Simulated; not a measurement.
# A frame of liquid 1,4-dioxane from 340 K (182 atoms): where an added charge goes, part 2 of 4

Does an extra electron or hole in a frame of liquid 1,4-dioxane from 340 K (182 atoms) stay spread out, or do the atoms trap it?

Kohn-Sham DFT, PBE+D3(BJ), PAW (set soft_2), plane waves.

The cell: 52 C, 26 O and 104 H. The network of contacts between molecules at the start is that of the classical potential that made the cell. The Brillouin zone is sampled at Γ only, in a cell whose shortest periodic width is 12 Å. The liquid is relaxed first.

So far. Step 2 (Single point at the start): The r.m.s. force at the start is 0.92 eV/Å. Step 3 (Relaxation): The relaxation converged after 46 steps, 7.90 eV below its start, with a largest force component of 0.026 eV/Å.

## 4. Single point at the relaxed geometry

The electronic structure is read at the final geometry, in a run of its own.

input.yaml reads:

```yaml
crystal:
  lattice:
    - [12.26837, 0.0, 0.0]
    - [0.0, 12.26837, 0.0]
    - [0.0, 0.0, 12.26837]
  atoms:
    - { symbol: C, position: [0.87441, 0.2409, 0.58708] }
    - { symbol: C, position: [0.94288, 0.34189, 0.60624] }
    - { symbol: O, position: [0.99655, 0.37789, 0.50818] }
    - { symbol: C, position: [0.01228, 0.29089, 0.43132] }
    - { symbol: C, position: [0.03227, 0.18292, 0.48802] }
    - { symbol: O, position: [0.94042, 0.14997, 0.55307] }
    [... 170 atom lines left out ...]
    - { symbol: H, position: [0.32671, 0.57563, 0.60711] }
    - { symbol: H, position: [0.24987, 0.66165, 0.51931] }
    - { symbol: H, position: [0.5704, 0.60243, 0.45895] }
    - { symbol: H, position: [0.48356, 0.57271, 0.34701] }
    - { symbol: H, position: [0.53075, 0.40296, 0.44772] }
    - { symbol: H, position: [0.48129, 0.45986, 0.57164] }
kpoints:
  mp_grid: { grid: [1, 1, 1] }
hamiltonian:
  xc: pbe
  dispersion: d3bj
scf:
  occupations: { method: fermi_dirac, width: 0.05 }
output:
  forces: true
  stress: true
  populations: intrinsic
  dos:
    method: { smearing: { sigma: 0.15 } }
    de: 0.1
    projected: { site_lists: { C: [C], H: [H], O: [O] } }
  eigenvalues: true
  write_density: true
  write_potential: true
  volumetric_format: npy
  elf: true
```

The run is started by

```bash
dft run input.yaml --threads 4 --pin off --max-ram 8192MiB --backend cpu --events-out ev --progress --plain --runs-dir out
```

Numbers of over 12 decimals in the logs are rounded to 6 here.

What it wrote:

```text
[...]
Crystal: 182 atoms, lattice volume = 1846.548 Å³
Basis set: ecut = 420 eV, 36137 PW (Γ), exchange–correlation on 180×180×180 points (8 copies of the dense FFT grid, shifted against one another)
Bands: 416, of which v1, the nominal top of the filled ones, is band 234 counted from 1 (233 counted from 0)
Symmetry: 1 space group operations
[...]
k-points: 1
[...]
SCF iter   1: F=—  HF=-29451.875977 eV  |F-HF|=—  |Δ(HF+E_count)|=         —  Δρ=6.96e-3  dr2=1.01e0  ethr=1.77e-3  ⟨swp⟩=6.0  Hψ=1895  notcnv=0  defer=24
[...]
SCF iter   9: F=-29451.732412 eV  HF=-29451.732412 eV  |F-HF|=2.18e-8  |Δ(HF+E_count)|=   5.75e-8  Δρ=1.68e-6  dr2=6.00e-8  ethr=2.14e-11  ⟨swp⟩=19.0  Hψ=3574  notcnv=0
SCF 1 converged in 9 iterations: F = -29451.732412 eV  dr2 = 6.00e-8
[...]
WARN: The input density's exchange-correlation potential varies sharply where the density is thin. Do not read a vacuum level from v_tot or v_xc, or from such a field of the output density. On a cell that repeats whose density bears no net charge and no dipole along the vacuum's axis use v_es (v_loc + v_h of the components); [...]
SCF converged after 9 iterations
Free energy (F): -29451.732412 eV
[...]
Internal energy: -29451.732412 eV  (E = F + TS)
E sigma→0 (E₀):  -29451.732412 eV
Fermi energy:    1.709069 eV
[...]
--- Forces (eV/Å), atoms counted from 1 ---
  atom   1  C      0.00464951    -0.00636216     0.00043805
  atom   2  C      0.00347174     0.00128516    -0.00334845
  atom   3  O     -0.00303766    -0.00134028     0.00080094
  atom   4  C      0.00182440     0.00390832    -0.00101262
  atom   5  C     -0.00398617    -0.00696302     0.00822648
  atom   6  O      0.00497931     0.00819834    -0.00568738
  atom   7  H     -0.00160743     0.00122329    -0.00183516
  atom   8  H     -0.00034686     0.00090863     0.00079030
  atom   9  H     -0.00032125    -0.00003820     0.00030584
  atom  10  H     -0.00043681     0.00029460     0.00020914
  atom  11  H     -0.00118953    -0.00165478     0.00171012
  atom  12  H      0.00119292     0.00006220     0.00096589
  atom  13  H      0.00049199     0.00125025     0.00025384
  atom  14  H     -0.00289401    -0.00031129    -0.00279126
[...]
atom 181  H     -0.00109786     0.00079151    -0.00015765
  atom 182  H      0.00009921    -0.00010665    -0.00077434
  max |Σ_I F_I| component: 2.07e-4 eV/Å
--- Stress (GPa, compression-positive) ---
       -0.517550       0.002399       0.045258
        0.002399      -0.396391      -0.027206
        0.045258      -0.027206      -0.438350
  P = ⅓ Tr σ = -0.4508 GPa (-4.508 kbar)
--- Band table (eV) ---
[...]
--- intrinsic populations: 182 sites ---
  site symbol       q [e]
     0      C      4.1459
     1      C      4.1437
     2      O      6.4146
[...]
181      H      0.8521
  spilling = -0.000000 (of n_electrons = 468.000000)
```

Run time: 33 s. Hardware: 4 threads of Arm Neoverse V1, shared host; peak memory 2.5 GiB.

The program notes that the exchange-correlation potential is rough where the density is thin.

Read from the output:

| Property | Result |
| --- | --- |
| free energy | -29451.7324 eV |
| free energy per atom | -161.8227 eV/atom |
| SCF cycles | 9 |
| pressure | -0.4508 GPa |
| r.m.s. force component | 0.00379 eV/Å |
| longest force | 0.02817 eV/Å |
| Fermi energy | 1.709 eV |
| gap (highest filled to lowest empty level) | 4.387 eV |

Intrinsic-atomic-orbital charges by element:

```csv
element,coordination,atoms,mean charge (e),spread,least,most
C,all,52,-0.139,0.004,-0.146,-0.129
H,all,104,0.172,0.0188,0.137,0.200
O,all,26,-0.409,0.0082,-0.419,-0.395
```

States in the cell by windows of 1 eV, zero at the Fermi level; the larger projections on atomic orbitals stand beside the total:

```csv
from (eV),to (eV),total,C p,O p,H s,C s
-18,-17,0.0,0.0,0.0,0.0,0.0
-17,-16,12.8,0.5,1.9,2.5,7.6
-16,-15,13.2,0.6,2.0,2.6,7.9
-15,-14,13.8,3.5,0.3,2.4,5.0
-14,-13,36.7,7.0,7.5,6.7,12.9
-13,-12,1.5,0.2,0.5,0.3,0.5
-12,-11,1.3,0.5,0.1,0.4,0.3
-11,-10,23.0,6.9,0.6,7.8,5.9
-10,-9,47.4,25.7,11.0,8.0,0.9
-9,-8,38.1,20.3,11.3,4.9,0.7
-8,-7,29.4,15.7,5.4,7.6,0.1
-7,-6,68.6,37.3,12.2,17.2,0.9
-6,-5,49.8,18.6,18.2,10.1,0.5
-5,-4,8.9,2.0,4.8,1.5,0.1
-4,-3,26.1,6.5,14.9,3.2,0.1
-3,-2,45.1,5.6,30.8,7.6,0.2
-2,-1,0.2,0.0,0.1,0.0,0.0
-1,2,0.0,0.0,0.0,0.0,0.0
2,3,12.3,1.8,0.3,4.6,1.6
3,4,36.0,9.4,1.7,9.2,3.6
4,5,38.4,9.3,1.7,9.2,2.9
```

Between -24 and -18 eV lie 52 more states.

The levels nearest the highest filled one (over half full), pooled over k-points and spins:

```csv
level less the highest filled one (eV),occupation
-0.196,2
-0.162,2
-0.142,2
-0.115,2
-0.0968,2
0,2
4.39,0
4.77,0
4.93,0
5.00,0
5.04,0
5.08,0
```

ELF in the ab plane at fractional z = 0.211, with atoms of H and O and C within 0.2 Å of it. It is the smooth field of the valence electrons, not physical close to the nuclei.

Values in units of 1e-1, 13 rows by 16 columns, each cell a mean:
```
6.2 6.4 5.6 2.7 0.6 0.3 0.1 0.2 2.1 1.7 1.6 8.9 9.4 2.4 0.0 1.2
9.8 8.5 4.5 2.4 1.4 0.3 0.1 0.6 6.5 6.7 5.5 5.8 7.2 3.2 0.2 4.7
4.7 2.7 0.8 5.4 5.9 1.4 0.1 0.3 3.0 5.5 5.7 4.9 9.0 7.2 0.4 0.8
0.8 0.2 0.5 1.8 2.5 3.7 0.5 2.0 7.6 6.6 4.7 0.8 2.7 1.0 0.9 0.5
7.6 3.9 0.1 0.2 0.3 0.6 0.1 0.8 4.8 6.3 2.7 3.7 1.7 0.8 4.4 4.5
4.0 1.6 0.1 0.0 0.1 0.3 0.8 0.1 0.1 0.2 5.4 9.9 6.7 0.9 4.8 5.8
6.0 0.7 1.4 1.4 0.5 6.5 8.6 2.9 0.1 0.1 2.2 4.8 5.9 5.2 5.5 7.7
8.8 1.1 1.1 1.3 0.5 6.0 7.8 2.4 1.0 0.9 0.3 0.6 5.9 7.4 4.6 7.9
1.2 0.1 0.1 2.9 6.9 2.5 0.4 1.0 8.7 6.6 7.5 5.2 2.1 5.0 1.1 1.0
0.0 0.0 0.2 6.0 9.7 5.8 0.2 0.6 5.3 6.3 8.6 8.5 1.4 0.1 0.0 0.0
0.0 0.0 0.0 1.0 2.5 0.9 1.1 2.3 4.0 5.8 4.9 1.3 0.1 1.8 1.7 0.0
2.3 5.0 1.3 0.0 0.0 0.2 5.4 7.4 4.9 6.1 9.7 6.2 0.2 5.6 5.9 0.1
8.6 9.9 4.8 0.3 0.3 0.1 2.2 5.2 2.0 2.5 5.3 2.3 1.5 0.5 0.8 0.6
```
Columns run along a (12.3 Å), rows up along b (12.3 Å). Atoms in or near the plane, at fractional coordinates: H at (0.28, 0.28), H at (0.38, 0.45), O at (0.57, 0.72), C at (0.72, 0.85), H at (0.74, 0.93), C at (0.11, 0.94), H at (0.08, 0.02), O at (0.82, 0.44), H at (0.71, 0.57), C at (0.57, 0.15), H at (0.67, 0.29), H at (0.64, 0.09).

Electrostatic potential energy in the ab plane at fractional z = 0.211, with atoms of H and O and C within 0.2 Å of it. With pseudopotentials it is smooth inside the atoms' cores, unlike the true potential.

Ten even steps from '0' (-39 eV) to '9' (6 eV), each cell a mean:
```
98511379999999999999999997789999999
98400168999999999999999984279999999
84354688899999999998888741379999999
97789988789999999998877500058999999
99999997458999999998756742468999999
99999998668999999972148888888999999
99999999889999999940018999999999999
99999999999999999984379999999999889
89999999999999999999999999999986336
89999999999999999999999964799985004
99999999999999999999999952678887657
99999999999999999999999987667786347
69999999999962699999999998741034114
68999999999973699999999999940027665
99999999999999999999999999996689999
99999999999999999988999889999999999
99999999834899999987776238999999999
99999999834899999998525569999999999
99999999999999999987657899999999999
99999999999999999861027999999999999
99999999999999999840005899999999999
99999999999999998775450389999999999
98679999999999999999987799999999999
97127899999999999999999999999999999
```
Columns run along a (12.3 Å; values clipped at the 3rd and 97th percentile), rows up along b (12.3 Å). Atoms in or near the plane, at fractional coordinates: H at (0.28, 0.28), H at (0.38, 0.45), O at (0.57, 0.72), C at (0.72, 0.85), H at (0.74, 0.93), C at (0.11, 0.94), H at (0.08, 0.02), O at (0.82, 0.44), H at (0.71, 0.57), C at (0.57, 0.15), H at (0.67, 0.29), H at (0.64, 0.09).

Between filled and empty levels lie 4.39 eV (at Γ alone); a semilocal functional tends to put such gaps too low. In a disordered cell it changes from sample to sample and from frame to frame. Mean intrinsic-atomic-orbital charges: C -0.14, H +0.17, O -0.41 e. The largest share in the top eV of filled states is O p (70 % of the projected weight), and in the lowest eV of empty states H s (50 % of the projected weight).

## 5. An extra electron, atoms held

The electron count changes by one with the atoms held: a vertical process, on a uniform background, with spin and a narrow Fermi–Dirac smearing. Its energy against the neutral cell hangs on the program's zero of potential.

input.yaml reads:

```yaml
crystal:
  lattice:
    - [12.26837, 0.0, 0.0]
    - [0.0, 12.26837, 0.0]
    - [0.0, 0.0, 12.26837]
  atoms:
    [... the 182 atom lines of step 4 ...]
total_charge: -1
kpoints:
  mp_grid: { grid: [1, 1, 1] }
hamiltonian:
  xc: pbe
  dispersion: d3bj
scf:
  occupations: { method: fermi_dirac, width: 0.01 }
  lower_state_search: "off"
output:
  forces: true
  stress: true
  populations: true
  dos:
    method: { smearing: { sigma: 0.08 } }
    de: 0.1
    projected: { site_lists: { C: [C], H: [H], O: [O] } }
  eigenvalues: true
  write_density: true
  write_potential: true
  volumetric_format: npy
magnetization:
  spin_polarized: true
  initial_magnetization: 1
```

What it wrote:

```text
[...]
Crystal: 182 atoms, lattice volume = 1846.548 Å³
Basis set: ecut = 420 eV, 36137 PW (Γ), exchange–correlation on 180×180×180 points (8 copies of the dense FFT grid, shifted against one another)
Bands: 417, of which v1, the nominal top of the filled ones, is band 235 counted from 1 (234 counted from 0)
Symmetry: 1 space group operations
[...]
k-points: 1
[...]
Starting moments: Σ|m| = 1 μB on 182 of 182 sites
[...]
SCF iter   1: F=—  HF=-29529.635914 eV  |F-HF|=—  |Δ(HF+E_count)|=         —  Δρ=5.97e-2 (↑5.95e-2 ↓5.97e-2)  dr2=2.41e2  dr2_m=3.79e-3  M=1.000 μB ∫|m|=1.008 μB  β_m=1.00  ethr=3.10e-3  ⟨swp⟩=6.0  Hψ=3792  notcnv=0  defer=2
[...]
spin=Collinear: Resta preconditioning applied to the charge; magnetization (m = ρ↑ − ρ↓) channel mixes plain (no charge-response kernel on spin).
SCF iter   2: F=—  HF=-29478.191910 eV  |F-HF|=—  |Δ(HF+E_count)|=         —  Δρ=3.78e-2 (↑3.78e-2 ↓3.78e-2)  dr2=8.65e1  dr2_m=1.84e-4  M=0.826 μB ∫|m|=0.862 μB  β_m=0.30  ethr=3.10e-3  ⟨swp⟩=3.0  Hψ=1412  notcnv=0  defer=346
[...]
SCF iter   8: F=—  HF=-29447.834865 eV  |F-HF|=—  |Δ(HF+E_count)|=   1.06e-2  Δρ=1.71e-4 (↑1.66e-4 ↓1.71e-4)  dr2=1.23e-3  dr2_m=1.84e-4  M=0.498 μB ∫|m|=0.528 μB  β_m=0.30  ethr=1.92e-6  ⟨swp⟩=2.5  Hψ=838  notcnv=0  defer=352
[...]
spin-set hold released at iteration 8 (site moments contracting): the magnetisation degrees of freedom join the quasi-Newton model from the next iteration; the mixer history was flushed
SCF iter   9: F=—  HF=-29447.835876 eV  |F-HF|=—  |Δ(HF+E_count)|=   1.01e-3  Δρ=1.23e-4 (↑1.19e-4 ↓1.23e-4)  dr2=6.72e-4  dr2_m=9.72e-5  M=0.497 μB ∫|m|=0.523 μB  β_m=0.65  ethr=2.62e-7  ⟨swp⟩=2.0  Hψ=496  notcnv=0  defer=352
[...]
SCF iter  17: F=-29447.840763 eV  HF=-29447.840763 eV  |F-HF|=5.33e-9  |Δ(HF+E_count)|=   1.14e-7  Δρ=6.97e-7 (↑6.97e-7 ↓6.87e-7)  dr2=3.53e-8  dr2_m=2.50e-10  M=0.424 μB ∫|m|=0.437 μB  ethr=2.13e-11  ⟨swp⟩=20.5  Hψ=7673  notcnv=0
SCF 1 converged in 17 iterations: F = -29447.840763 eV  dr2 = 3.53e-8
[...]
SCF converged after 17 iterations
Magnetization: 0.4236 μB (234.7118 up, 234.2882 down)
Absolute magnetization: 0.4376 μB (∫|ρ↑−ρ↓|, with the PAW one-centre terms)
[...]
Per-site moments (μB) at R_I (Å): [(0.000471385, 0.453368), (0.0020196, 0.453436), (-0.000132079, 0.592856), (0.000587622, 0.453650), (0.000669293, [...]
Free energy (F): -29447.840763 eV
[...]
Internal energy: -29447.828753 eV  (E = F + TS)
E sigma→0 (E₀):  -29447.834758 eV
Entropy (-TS):   -0.012010 eV (-0.066 meV/atom)
Fermi energy:    3.892262 eV
[...]
--- Forces (eV/Å), atoms counted from 1 ---
  atom   1  C      0.02335281     0.02334496    -0.04430570
  atom   2  C     -0.01855748    -0.03914127    -0.03248550
  atom   3  O     -0.01133358    -0.03039516    -0.06174297
  atom   4  C     -0.02986666     0.03399360     0.07134063
  atom   5  C     -0.04360502     0.00942736     0.02338500
  atom   6  O      0.00509757    -0.00252201    -0.03325115
  atom   7  H      0.00171037    -0.01718299     0.00252893
  atom   8  H      0.00044241     0.00761932     0.04640134
  atom   9  H      0.00250395     0.03114281     0.03160299
  atom  10  H     -0.00987794     0.01934205     0.01077653
  atom  11  H      0.03957864    -0.00689156    -0.02985676
  atom  12  H      0.00927960    -0.01478838    -0.01601820
  atom  13  H     -0.01236079    -0.01204966    -0.04358722
  atom  14  H      0.00258523     0.01220682     0.01299430
[...]
atom 181  H      0.01734940    -0.00228869     0.00293645
  atom 182  H      0.00711435    -0.00166382    -0.01030692
  max |Σ_I F_I| component: 1.69e-4 eV/Å
--- Stress (GPa, compression-positive) ---
       -0.503631      -0.001876       0.050117
       -0.001876      -0.424588      -0.023194
        0.050116      -0.023194      -0.426137
  P = ⅓ Tr σ = -0.4515 GPa (-4.515 kbar)
--- Band table (eV) ---
[...]
--- Löwdin populations: 182 sites ---
  site symbol       q [e]    m [muB]
     0      C      4.0837     0.0025
     1      C      4.0862     0.0080
     2      O      6.3653    -0.0003
[...]
181      H      0.8387     0.0007
  spilling = 0.013922 (of n_electrons = 469.000000)
```

Wall time 82 s (4 threads); peak memory 4.2 GiB; 5.4 min of CPU time.

An extra electron, atoms held: the energy stands 3.89 eV above that of the reference, with a moment of 0.42 μB. An odd electron should give 1 μB; this run ended with the carrier shared between both spins.

The levels nearest the highest filled one (over half full), pooled over k-points and spins:

```csv
level less the highest filled one (eV),occupation
-4.48,1
-4.40,1
-4.39,1
0,0.712
0.0181,0.288
0.353,0
0.390,0
0.510,0
```

Spin density in the ab plane at fractional z = 0.211, with atoms of H and O and C within 0.2 Å of it.

Ten even steps from '0' (-0.16 × 1e-3 e/Å³) to '9' (2.56 × 1e-3 e/Å³), each cell a mean:
```
01241000000111111111111111111111100
01561111000111111111000000000000000
00110111100011111110000004620000000
00000111000001111000000124630000000
00000000000001110000001221000000000
01110000100001110000100111000000000
01111000000011100000320000000000000
01111100000011100000110000000000110
01111110001110000000000000000000221
00111111111100000000000000000111100
00011100110000000000000000001112210
00000000000000000000000001000112200
00000000000001100000000000110001102
00000000000001100000000000012100111
01111111000000000000000000000000000
11111111000000000000000011111111111
11111110001000000000121012111111111
22211110012100000000231012222222222
22111110000000000000011011222333222
22111110000000000000231011223343322
22211111000000000002993012233444322
22221111111100000013541012333443222
12221110111111100000000122233322211
11100000001111111000001122222211111
```
Columns run along a (12.3 Å), rows up along b (12.3 Å). Atoms in or near the plane, at fractional coordinates: H at (0.28, 0.28), H at (0.38, 0.45), O at (0.57, 0.72), C at (0.72, 0.85), H at (0.74, 0.93), C at (0.11, 0.94), H at (0.08, 0.02), O at (0.82, 0.44), H at (0.71, 0.57), C at (0.57, 0.15), H at (0.67, 0.29), H at (0.64, 0.09).

(Continued in part 3 of 4.)

[Logs are printed without paths, hosts, clocks, repeated set-up lines and the standing remarks that a program may print on its own settings, such as how far it seeks lower states.]

[Hosts, paths, dates, database ids (printed as entryN), source tags and the programs' standing remarks are cut or masked in the printed files.]
